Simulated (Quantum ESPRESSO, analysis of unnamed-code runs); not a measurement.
# C (Fd-3m):NV, the line between charges 0/−1 (Quantum ESPRESSO), part 2 of 2

How strongly does a change of charge (0/−1) at NV couple to the lattice of C (Fd-3m)? Model: a cell of 216 host atoms with 1 site emptied and 1 N put on a site of the host.

Quantum ESPRESSO 7.5; Quantum ESPRESSO plane-wave DFT, PBE, GBRV 1.5 PBE potentials; two charge states of a defect supercell and the line between their minima.

So far: Starting point; Relaxation at charge 0.

## 3. Relaxation at charge −1

Level of this step: Quantum ESPRESSO plane-wave DFT, PBE, GBRV 1.5 PBE potentials; relaxation of all atoms of a defect supercell at fixed charge in a uniform background (Quantum ESPRESSO).

The state with one electron more starts from the ideal cell with other random displacements.

Input file pw.in:

```
&CONTROL
  calculation = 'relax'
  prefix = 'pwscf'
  outdir = './tmp'
  pseudo_dir = './pseudo'
  tprnfor = .true.
  disk_io = 'low'
  nstep = 90
  forc_conv_thr = 0.00047
  etot_conv_thr = 0.0001
/
&SYSTEM
  ibrav = 0
  A = 10.71283826
  nat = 215
  ntyp = 2
  ecutwfc = 45
  ecutrho = 360
  nbnd = 440
  occupations = 'smearing'
  smearing = 'fd'
  degauss = 0.00073499
  nspin = 2
  starting_magnetization(1) = 0.125
  starting_magnetization(2) = 0.1
  tot_magnetization = 2
  tot_charge = -1
  nosym = .true.
/
&ELECTRONS
  conv_thr = 2d-07
  electron_maxstep = 100
  mixing_beta = 0.3
/
&IONS
  ion_dynamics = 'bfgs'
/
ATOMIC_SPECIES
C     12.0110 c_pbe_v1.2.uspp.F.UPF
N     14.0070 n_pbe_v1.2.uspp.F.UPF
CELL_PARAMETERS alat
   1.0000000001    0.0000000000    0.0000000000
   0.0000000000    1.0000000001    0.0000000000
   0.0000000000    0.0000000000    1.0000000001
ATOMIC_POSITIONS alat
C      0.0006916516    0.0006905418   -0.0006657139
C      0.0014407085    0.1663306773    0.1682018835
[... 75 atom lines left out ...]
C      0.4178818930    0.2529351043    0.2510822192
[... 26 atom lines left out ...]
N      0.3321777516    0.3344652597    0.3328878716
C      0.3359317810    0.5023809379    0.4972637347
C      0.4986434040    0.3342634971    0.5011059636
C      0.5010313293    0.4999007752    0.3339705886
[... 1 atom line left out ...]
C      0.5801696098    0.4175540975    0.5818854641
[... 104 atom lines left out ...]
C      0.9187904331    0.9168974187    0.7479199369
K_POINTS gamma
```

Run with:

```console
> OMP_NUM_THREADS=1 mpirun -n 8 pw.x -in pw.in > pw.out
```

What it wrote:

```text
[shortened: banners, details of potentials and solvers, and blank lines are left out]
[banner, memory and clock lines left out]
     gamma-point specific algorithms are used
     one sub-group per band group will be used
     bravais-lattice index     =            0
     lattice parameter (alat)  =      20.2443  a.u.
     unit-cell volume          =    8296.7928 (a.u.)^3
     number of atoms/cell      =          215
     number of atomic types    =            2
     number of electrons       =       862.00 (up: 432.00, down: 430.00)
     number of Kohn-Sham states=          440
     kinetic-energy cutoff     =      45.0000  Ry
     charge density cutoff     =     360.0000  Ry
     scf convergence threshold =      2.0E-07
     mixing beta               =       0.3000
     number of iterations used =            8  plain     mixing
     energy convergence thresh.=      1.0E-04
     force convergence thresh. =      4.7E-04
     Exchange-correlation= SLA  PW   PBE  PBE
                           (   1   4   3   4   0   0   0)
     nstep                     =           90
     crystal axes: (cart. coord. in units of alat)
               a(1) = (   1.000000   0.000000   0.000000 )
               a(2) = (   0.000000   1.000000   0.000000 )
               a(3) = (   0.000000   0.000000   1.000000 )
     PseudoPot. # 1 for C  read from file:
     c_pbe_v1.2.uspp.F.UPF
     Pseudo is Ultrasoft + core correction, Zval =  4.0
     PseudoPot. # 2 for N  read from file:
     n_pbe_v1.2.uspp.F.UPF
     Pseudo is Ultrasoft + core correction, Zval =  5.0
     atomic species   valence    mass     pseudopotential
     C                 4.00    12.01100     C ( 1.00)
[...]
number of scf cycles    =   8
     number of bfgs steps    =   7
     energy             old  =   -2475.3838641344 Ry
     energy             new  =   -2475.3839701721 Ry
     CASE: energy            _new < energy            _old
     new trust radius        =       0.0024003979 bohr
[...]
ATOMIC_POSITIONS (alat)
C                0.0000314094       -0.0001821859       -0.0001288378
[...]
Self-consistent Calculation
     iteration #  1     ecut=    45.00 Ry     beta= 0.30
     total energy              =   -2475.38401015 Ry
     estimated scf accuracy    <       0.00001352 Ry
     total magnetization       =     2.00 Bohr mag/cell
[...]
iteration #  7     ecut=    45.00 Ry     beta= 0.30
[...]
k = 0.0000 0.0000 0.0000 ( 21190 PWs)   bands (ev):
    -8.2671  -7.4433  -7.2603  -7.2602  -7.2170  -7.2170  -7.1321  -6.6041
[...]
k = 0.0000 0.0000 0.0000 ( 21190 PWs)   bands (ev):
    -8.2620  -7.4402  -7.2577  -7.2576  -7.2100  -7.2099  -7.1207  -6.6007
[...]
the spin up/dw Fermi energies are    16.4163   14.7641 ev
!    total energy              =   -2475.38400986 Ry
     estimated scf accuracy    <          3.3E-10 Ry
[...]
total magnetization       =     2.00 Bohr mag/cell
     absolute magnetization    =     2.27 Bohr mag/cell
     convergence has been achieved in   7 iterations
     Forces acting on atoms (cartesian axes, Ry/au):
     atom    1 type  1   force =    -0.00013549   -0.00003379   -0.00010342
[...]
Total force =     0.003897     Total SCF correction =     0.000039
[...]
bfgs converged in   9 scf cycles and   8 bfgs steps
[...]
End of BFGS Geometry Optimization
     Final energy             =   -2475.3840098577 Ry
[...]
ATOMIC_POSITIONS (alat)
C                0.0000314094       -0.0001821859       -0.0001288378
```

Step by step:

```csv
step,energy less that of the first step (eV)
0,0.0000
1,-3.1935
2,-3.6533
3,-3.7674
4,-3.7953
5,-3.8031
6,-3.8062
7,-3.8076
8,-3.8082
```

The atoms that moved most (Å):

```
atom      dx      dy      dz  length
N105  -0.072  -0.099  -0.081   0.147
C106  -0.067   0.040   0.095   0.123
C107   0.082  -0.051   0.054   0.111
C108   0.056   0.066  -0.048   0.099
 C78  -0.055  -0.031  -0.011   0.064
  C7  -0.022  -0.043  -0.035   0.059
 C31   0.025  -0.048   0.002   0.055
C145   0.020  -0.018   0.040   0.049
```

Levels next to the filling edge at the end (bands from 1, the run's own zero):

```csv
spin,band,energy (eV),filled by count
up,428,13.021,yes
up,429,13.021,yes
up,430,13.890,yes
up,431,15.008,yes
up,432,15.008,yes
up,433,17.317,no
up,434,17.317,no
up,435,17.335,no
up,436,17.370,no
up,437,17.370,no
down,426,12.199,yes
down,427,13.049,yes
down,428,13.061,yes
down,429,13.061,yes
down,430,14.449,yes
down,431,16.324,no
down,432,16.324,no
down,433,17.321,no
down,434,17.321,no
down,435,17.346,no
```

From the first step to the last the energy fell by 3.808 eV, and the largest move was 0.15 Å (N105).

## 4. Single points along the line

The straight line between the two minima reduces the change of structure to one coordinate; points past both ends test how harmonic the wells are.

R(λ) = R₀ + λ (R₁ − R₀), centre of mass held: λ = 0 is the minimum of charge −1, λ = 1 that of charge 0. One of the runs, charge 0 at λ = 0:

Input file pw.in:

```
&CONTROL
  calculation = 'scf'
  prefix = 'pwscf'
  outdir = './tmp'
  pseudo_dir = './pseudo'
  tprnfor = .true.
  disk_io = 'low'
/
&SYSTEM
  ibrav = 0
  A = 10.71283826
  nat = 215
  ntyp = 2
  ecutwfc = 45
  ecutrho = 360
  nbnd = 439
  occupations = 'smearing'
  smearing = 'fd'
  degauss = 0.00073499
  nspin = 2
  starting_magnetization(1) = 0.125
  starting_magnetization(2) = 0.1
  tot_magnetization = 1
  nosym = .true.
/
&ELECTRONS
  conv_thr = 2d-07
  electron_maxstep = 100
  mixing_beta = 0.3
  startingpot = 'file'
  startingwfc = 'file'
/
ATOMIC_SPECIES
C     12.0110 c_pbe_v1.2.uspp.F.UPF
N     14.0070 n_pbe_v1.2.uspp.F.UPF
CELL_PARAMETERS alat
   1.0000000001    0.0000000000    0.0000000000
   0.0000000000    1.0000000001    0.0000000000
   0.0000000000    0.0000000000    1.0000000001
ATOMIC_POSITIONS alat
C      0.0000314094   -0.0001821859   -0.0001288378
C     -0.0003433675    0.1663187742    0.1664149465
[... 36 atom lines left out ...]
C      0.2519309616    0.4176242258    0.5819980037
C      0.2519093234    0.5819792407    0.4176368985
[... 64 atom lines left out ...]
N      0.3254621109    0.3252441973    0.3252912930
C      0.3296690561    0.5061065300    0.5061147641
C      0.5063381326    0.3294662880    0.5061524716
C      0.5062771610    0.5060889222    0.3294629988
[... 106 atom lines left out ...]
C      0.9168138407    0.9166149162    0.7499057489
K_POINTS gamma
```

What it wrote:

```text
[shortened: banners, details of potentials and solvers, and blank lines are left out]
[banner, memory and clock lines left out]
     gamma-point specific algorithms are used
     one sub-group per band group will be used
     bravais-lattice index     =            0
     lattice parameter (alat)  =      20.2443  a.u.
     unit-cell volume          =    8296.7928 (a.u.)^3
     number of atoms/cell      =          215
     number of atomic types    =            2
     number of electrons       =       861.00 (up: 431.00, down: 430.00)
     number of Kohn-Sham states=          439
     kinetic-energy cutoff     =      45.0000  Ry
     charge density cutoff     =     360.0000  Ry
     scf convergence threshold =      2.0E-07
     mixing beta               =       0.3000
     number of iterations used =            8  plain     mixing
     Exchange-correlation= SLA  PW   PBE  PBE
                           (   1   4   3   4   0   0   0)
     crystal axes: (cart. coord. in units of alat)
[...]
total energy              =   -2476.40150897 Ry
     estimated scf accuracy    <       0.43626642 Ry
     total magnetization       =     1.00 Bohr mag/cell
[...]
iteration # 12     ecut=    45.00 Ry     beta= 0.30
[...]
k = 0.0000 0.0000 0.0000 ( 21190 PWs)   bands (ev):
    -8.2401  -7.4727  -7.2115  -7.2114  -7.2006  -7.1915  -7.1248  -6.6052
[...]
k = 0.0000 0.0000 0.0000 ( 21190 PWs)   bands (ev):
    -8.2361  -7.4669  -7.2122  -7.2099  -7.2022  -7.1811  -7.1149  -6.6004
[...]
the spin up/dw Fermi energies are    14.7144   14.7144 ev
!    total energy              =   -2476.47887335 Ry
     estimated scf accuracy    <       0.00000005 Ry
[...]
total magnetization       =     1.00 Bohr mag/cell
     absolute magnetization    =     2.23 Bohr mag/cell
     convergence has been achieved in  12 iterations
     Forces acting on atoms (cartesian axes, Ry/au):
     atom    1 type  1   force =    -0.00005056    0.00005071   -0.00026726
[...]
Total force =     0.095187     Total SCF correction =     0.000232
```

Energies over each state's relaxed minimum (eV):

```
   λ  Q (amu½ Å)  charge 0  charge −1
-0.5      -0.160    0.1823     0.0194
   0       0.000    0.0813     0.0000
0.33       0.105    0.0367     0.0080
0.67       0.214    0.0090     0.0336
   1       0.319    0.0000     0.0751
 1.5       0.479    0.0197     0.1694
```

## 5. Configuration-coordinate diagram

Each curve is fitted by a parabola E = ½ Ω² Q² through its minimum; S = relaxation energy / ħΩ.

ΔQ = 0.319 amu½ Å, ΔR = 0.092 Å, modal mass 12.1 amu.

| state | ħΩ (meV) | relaxation energy (eV) | S | largest miss (meV) |
| --- | --- | --- | --- | --- |
| charge 0 | 81.6 | 0.081 | 1.00 | 0.6 |
| charge −1 | 78.6 | 0.075 | 0.96 | 0.6 |

## 6. Outcome

* ΔQ: 0.32 amu½ Å
* relaxation energy of charge 0: 0.08 eV
* relaxation energy of charge minus 1: 0.08 eV
* Huang–Rhys factor of charge minus 1: 1.0

The change of charge moves the atoms by ΔQ = 0.32 amu½ Å, and the cell's lattice takes up 0.08 eV (charge 0) and 0.08 eV (charge −1). From the minimum of charge −1 to that of charge 0 the largest moves are about 0.04 Å, by 2 C atoms, 1.6 Å from the defect's centre. These are differences at fixed charge from uncorrected cell energies; ions beyond the cell can't answer, so in an ionic host they are too small. A state holds opposite spins on neighbouring atoms (absolute moment well over the net one), so it is no pure spin state, and other spins weren't tried. No level is placed here, since that needs the host's edges and a correction. Limits: one start from small random displacements, which can miss a deeper distorted minimum; one cell of 215 atoms at the zone centre, images 10.7 Å apart; that one point can miss the host's band edges, so a level near an edge may be bound by the sampling alone; PBE makes the gap too small and tends to spread out bound carriers.

[Logs are printed without paths, hosts, clocks, repeated set-up lines and the standing remarks that a program may print on its own settings, such as how far it seeks lower states.]

[Hosts, paths, dates, database ids (printed as entryN), source tags and the programs' standing remarks are cut or masked in the printed files.]
